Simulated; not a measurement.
# Phonon-limited resistivity of Ac (Fm-3m), part 3 of 4

Question: is the lattice of Ac (Fm-3m) stable, and if so, what are its coupling constant and resistivity?

DFT PBEsol, scalar-relativistic, plane waves, PAW.

So far, coupling constant λ: step 5 (coupling and resistivity: q 2×2×2, k 6×6×6, scattering 8×8×8) 1.09. Also resistivity at 300 K (μΩ cm): step 5 29.1.

## Step 7: Coupling and resistivity: Fermi–Dirac smearing of 0.25 eV

A wider smearing, here an electronic temperature near 2,900 K, can hold a lattice whose soft mode comes from sharp features of the Fermi surface; what follows then describes hot electrons.

Contents of input.yaml:

```yaml
crystal:
  lattice:
    - [0.0, 2.6555, 2.6555]
    - [2.6555, 0.0, 2.6555]
    - [2.6555, 2.6555, 0.0]
  atoms:
    - { symbol: Ac, position: [0.0, 0.0, 0.0] }
kpoints:
  mp_grid: { grid: [8, 8, 8] }
hamiltonian:
  xc: pbesol
scf:
  occupations: { method: fermi_dirac, width: 0.25 }
output:
  eigenvalues: true
phonons:
  method: dfpt
  qmesh: [2, 2, 2]
  temperatures: { t_max: 400, t_step: 50 }
  qpath:
    path:
      - [[0.0, 0.0, 0.0], [0.5, 0.0, 0.5], [0.625, 0.25, 0.625]]
      - [[0.375, 0.375, 0.75], [0.0, 0.0, 0.0], [0.5, 0.5, 0.5], [0.5, 0.25, 0.75], [0.5, 0.0, 0.5]]
    npoints: 10
  electrical_resistivity:
    mesh: [12, 12, 12]
    temperatures: [20.0, 50.0, 77.0, 100.0, 150.0, 200.0, 300.0, 400.0]
  superconductivity: { mesh: [12, 12, 12], eliashberg_equations: false }
  masses: [{ species: Ac, mass: 227.028 }]
```

Command:

```console
$ dft run input.yaml --threads 4 --pin off --max-ram 10240MiB --backend cpu --events-out ev --progress --plain --runs-dir out
```

Numbers of over 12 decimals in the logs are rounded to 6 here.

What it wrote:

```text
band count auto-derived: 19 (N_el = 21.0; filled up to band 11; 15 by the electrons, moments and atoms)
[...]
Crystal: 1 atoms, lattice volume = 37.451 Å³
Basis set: ecut = 590 eV, 1243 PW (Γ), exchange–correlation on 72×72×72 points (8 copies of the dense FFT grid, shifted against one another)
Bands: 19, of which v1, the nominal top of the filled ones, is band 11 counted from 1 (10 counted from 0)
Symmetry: 48 space group operations
k-points: 29 of 512
[...]
SCF iter   1: F=—  HF=-15858.518358 eV  |F-HF|=—  |Δ(HF+E_count)|=         —  Δρ=1.22e-2  dr2=8.35e-2  ethr=3.10e-3  ⟨swp⟩=7.8  Hψ=3529  notcnv=0
[...]
SCF iter   9: F=-15858.479604 eV  HF=-15858.479604 eV  |F-HF|=0.00e0  |Δ(HF+E_count)|=  1.27e-11  Δρ=6.91e-8  dr2=9.61e-13  ethr=1.00e-12  ⟨swp⟩=8.1  Hψ=3148  notcnv=0
SCF 1 converged in 9 iterations: F = -15858.479604 eV  dr2 = 9.61e-13
[...]
SCF iter   1: F=—  HF=-15858.518358 eV  |F-HF|=—  |Δ(HF+E_count)|=         —  Δρ=1.22e-2  dr2=8.35e-2  ethr=3.10e-3  ⟨swp⟩=7.8  Hψ=3529  notcnv=0
[...]
SCF iter   9: F=-15858.479604 eV  HF=-15858.479604 eV  |F-HF|=9.09e-12  |Δ(HF+E_count)|=  1.27e-11  Δρ=6.91e-8  dr2=9.62e-13  ethr=1.00e-12  ⟨swp⟩=2.9  Hψ=1147  notcnv=0
SCF 2 converged in 9 iterations: F = -15858.479604 eV  dr2 = 9.62e-13
[...]
SCF converged after 9 iterations
Free energy (F): -15858.479604 eV
[...]
Internal energy: -15858.206766 eV  (E = F + TS)
E sigma→0 (E₀):  -15858.343185 eV
Entropy (-TS):   -0.272839 eV (-272.839 meV/atom)
Fermi energy:    15.334651 eV
[...]
--- Band table (eV; the first three rows and the last of 29) ---
  k-point 0: bands = [... 7 lower, 1.3087, 1.3087, 11.0439, 17.0335, 17.0335, 17.0335, 17.7611, 19.4681, ... 4 higher]
  k-point 1: bands = [... 7 lower, 1.2655, 1.2655, 11.6558, 16.1895, 17.1900, 17.1900, 18.7361, 18.9323, ... 4 higher]
  k-point 2: bands = [... 7 lower, 1.1638, 1.1638, 12.7199, 16.0608, 17.2183, 17.2183, 18.4453, 18.8190, ... 4 higher]
  k-point 28: bands = [... 7 lower, -0.1555, 0.4472, 14.4461, 16.0430, 16.0430, 17.0351, 20.0038, 20.0038, ... 4 higher]
[...]
ASR residual: 9.067e-4 → 0.000e0 eV/Å²; symmetrization residual: 1.067e-10 eV/Å²
  ASR residual per site (eV/Å²): 9.07e-4
  Γ frequencies (cm⁻¹): 0.00 0.00 0.00
--- Phonons (arbitrary-q DFPT): 3 irreducible q on the 2×2×2 mesh ---
[...]
interpolated dispersion: 62 rows × 3 modes
[...]
--- Electrical resistivity: potentials and phonons of a 2×2×2 supercell ---
[...]
at the Fermi level of each mesh (of a tensor a third of its trace):
[...]
12×12×12                     0.8965              6.5645    1.3830    1.3033           6.522
          6×6×6                     0.7216              6.9049    1.0656    0.9793           6.762
          3×3×3                     0.5210              5.2087    0.8085    1.2463           5.224
  resistivity on the deck's mesh, µΩ·cm:
[...]
20.00     6.8041e-1              no     6.8041e-1     6.8041e-1     6.8041e-1       8.7208e-1         6.9293e-1
     50.00      4.7222e0              no      4.7222e0      4.7222e0      4.7222e0        4.8933e0          4.9818e0
     77.00      8.3932e0              no      8.3932e0      8.3931e0      8.3932e0        8.5116e0          8.9074e0
    100.00      1.1372e1              no      1.1372e1      1.1372e1      1.1372e1        1.1483e1          1.2088e1
    150.00      1.7637e1              no      1.7637e1      1.7637e1      1.7637e1        1.7769e1          1.8768e1
    200.00      2.3770e1              no      2.3770e1      2.3770e1      2.3770e1        2.3937e1          2.5305e1
    300.00      3.5840e1              no      3.5840e1      3.5840e1      3.5840e1        3.6099e1          3.8175e1
    400.00      4.7716e1              no      4.7716e1      4.7716e1      4.7716e1        4.8106e1          5.0845e1
[...]
vibrations of 8 cells: unjudged by the run; compare a larger repeat
[...]
--- Superconductivity: potentials and phonons of a 2×2×2 supercell ---
[...]
mesh         λ    ħω_log (meV)  μ* declared at (meV)
       12×12×12    1.3830           6.522                7.381
          6×6×6    1.0656           6.762                7.610
          3×3×3    0.8085           5.224                6.017
  λ by the species' shares of the modes' patterns: Ac 1.3830
[...]
0.08      8.470         9.406             -             -             -             -              -
      0.10      7.959         8.760             -             -             -             -              -
      0.12      7.448         8.136             -             -             -             -              -
      0.13      7.194         7.831             -             -             -             -              -
      0.14      6.940         7.531             -             -             -             -              -
      0.16      6.435         6.942             -             -             -             -              -
      0.20      5.442         5.813             -             -             -             -              -
[...]
vibrations of 8 cells: unjudged by the run; compare a larger repeat
[...]
```

It took 20 s on 4 threads of Arm Neoverse V2, shared host; peak memory 0.86 GiB; 71 s of CPU time.

This step gave:

```
zero point energy                                 : 0.01119 eV/cell
highest frequency, solved or plainly interpolated : 99.51 cm⁻¹
resistivity at 300 K                              : 35.84 μΩ cm
coupling constant λ                               : 1.383
density of states at the Fermi level              : 0.8965 states/eV a spin and cell
log mean phonon energy ħω_log                     : 6.522 meV
transport coupling constant λ_tr                  : 1.303, 1.303, 1.303 (xx, yy, zz)
Drude plasma energy                               : 6.564, 6.564, 6.564 eV (xx, yy, zz)
resistivity times mean free path                  : 6.968, 6.968, 6.968 × 10⁻¹⁶ Ω m² (xx, yy, zz)
second-moment phonon energy ħω₂                   : 7.381 meV
coupling λ by branch                              : 0.596, 0.476, 0.311 (branches by rank of frequency)
```

The Eliashberg function α²F by phonon energy; read off at these points:

```
phonon energy (meV)      α²F   α²F tr
              0.500   1.0e-4   6.9e-5
              0.750   4.8e-4   3.6e-4
              1.000  0.00144  0.00115
              1.250  0.00474  0.00385
              1.500  0.00919  0.00799
              1.750   0.0136   0.0127
              2.000   0.0202   0.0199
              2.250   0.0289   0.0297
              2.500   0.0409   0.0420
              2.750   0.0545   0.0551
              3.000   0.0709   0.0710
              3.250   0.0896   0.0912
              3.500    0.116    0.121
              3.750    0.149    0.157
              4.000    0.206    0.216
              4.250    0.308    0.313
              4.500    0.523    0.530
              4.750    0.567    0.571
              5.000    0.588    0.592
              5.250    0.581    0.581
              5.500    0.603    0.599
              5.750    0.625    0.616
              6.000    0.650    0.636
              6.250    0.664    0.648
              6.500    0.674    0.656
              6.750    0.714    0.684
              7.000    0.740    0.693
              7.250    0.793    0.725
              7.374    0.844    0.760
              7.500    0.796    0.721
              7.750    0.568    0.517
              8.000    0.521    0.466
              8.250    0.532    0.461
              8.500    0.577    0.483
              8.750    0.577    0.483
              9.000    0.575    0.491
              9.250    0.568    0.501
              9.302    0.584    0.519
              9.500    0.475    0.429
              9.750    0.326    0.294
             10.000    0.407    0.355
             10.250    0.768    0.665
             10.500     1.10    0.969
             10.750     1.27     1.11
             10.844     1.31     1.16
             11.000    0.705    0.646
             11.250    0.284    0.232
             11.500    0.203    0.162
             11.750    0.138    0.110
             12.000   0.0822   0.0649
             12.250   0.0105  0.00863
```

By its own test the run is not converged in the mesh. λ = 1.38 and 35.8 μΩ cm at 300 K, against 1.09 and 29.1 in the run with q 2×2×2, k 6×6×6, scattering 8×8×8 (+27.1 % and +23.1 %). N(E_F) moves by +5.5 % and the coupling-weighted phonon energy by -5.8 %; λ goes as N/ω², which would give +18.8 % if the matrix elements stayed. The run's own test puts 32 % between its two finest meshes on the component of the resistivity at 300 K that moves most. By the run's own test λ moves by 23 % between its two finest scattering meshes. A wide smearing, an electronic temperature of thousands of kelvin, holds the lattice stable and may only mask the instability.

## Step 8: Coupling and resistivity, another input

A variant of the input.

input.yaml, the sections that differ from step 7:

```yaml
kpoints:
  mp_grid: { grid: [6, 6, 6] }
scf:
  occupations: { method: methfessel_paxton, width: 0.2 }
  max_iter: 60
phonons:
  method: dfpt
  qmesh: [2, 2, 2]
  temperatures: { t_max: 400, t_step: 50 }
  qpath:
    path:
      - [[0.0, 0.0, 0.0], [0.5, 0.0, 0.5], [0.625, 0.25, 0.625]]
      - [[0.375, 0.375, 0.75], [0.0, 0.0, 0.0], [0.5, 0.5, 0.5], [0.5, 0.25, 0.75], [0.5, 0.0, 0.5]]
    npoints: 10
  electrical_resistivity: { mesh: [8, 8, 8], temperatures: [0.0, 300.0] }
  electron_occupations: "off"
  masses: [{ species: Ac, mass: 227.028 }]
# crystal, hamiltonian, output: as in step 7
```

What it wrote:

```text
Error: invalid value for `phonons.electrical_resistivity.temperatures`: every temperature must be finite and > 0; got 0 K
```

Elapsed: 0.02 s, on 4 threads; peak memory 0.032 GiB.

The program refused the input before any cycle.

The program's message: “Error: invalid value for `phonons.electrical_resistivity.temperatures`: every temperature must be finite and > 0; got 0 K”

The change that led to it: T = [0, 300].

(Continued in part 4 of 4.)

[Logs are printed without paths, hosts, clocks, repeated set-up lines and the standing remarks that a program may print on its own settings, such as how far it seeks lower states.]

[Hosts, paths, dates, database ids (printed as entryN), source tags and the programs' standing remarks are cut or masked in the printed files.]
